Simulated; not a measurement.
Records of electronic-structure calculations.

```xyz
2
Lattice="4.043 0.000 0.000 -2.022 3.502 0.000 0.000 0.000 24.400" Properties=species:S:1:pos:R:3 subject="From HSE06 to G0W0: GaAs (honeycomb monolayer)" method="G0W0 on HSE06, plane waves, PAW; PAW set soft_1 (and 1 further level or step)" program="unnamed code" settings_of_one_run="cutoff 420 eV, 6×6×1 k-mesh, PAW set soft 1, empty bands 311, screening cutoff 54 eV, screening contour deformation, QP bands (v2, c2)" cost="2 runs, 5.7 min in all on 4 threads of Arm Neoverse V1, shared host (the runs of this entry)" notes="In doubt: masses and optical values from hybrid runs of this build are listed as unsure (in some of the runs), which bears on the screening that GW takes from such a start. Values taken over the cell’s volume include its vacuum. The structure was relaxed with PBE. Limits: coarse mesh for a sheet; no spin-orbit coupling." hse06_gap_over_mesh_and_listed_points="1.983 eV, from k = (0.333, 0.333, 0.000) to k = Γ" g0w0_hse06_gap_over_6_of_7_irreducible_mesh_points="2.901 eV, from k = (0.333, 0.333, 0.000) to k = Γ" gw_settings="6×6×1 mesh, 311 empty bands, screening to 54 eV, PAW set soft_1 files" known_limits="finite bands, screening cutoff and k mesh; no spin-orbit coupling in G0W0; d shells not analysed"
Ga    0.000    2.334   11.909
As    2.022    1.167   12.491
```

[Paths, hosts, dates, memory and timing lines, banners, echoed tables and standing remarks are left out of the program output.]

[Logs are printed without paths, hosts, clocks, repeated set-up lines and the standing remarks that a program may print on its own settings, such as how far it seeks lower states.]

[Runs of the session that timed out or met a known fault of the program may be left out.]

[Cells called generated may have been cut or substituted from an entry of the Crystallography Open Database or the Materials Project.]

[Hosts, paths, dates, database ids (printed as entryN), source tags and the programs' standing remarks are cut or masked in the printed files.]
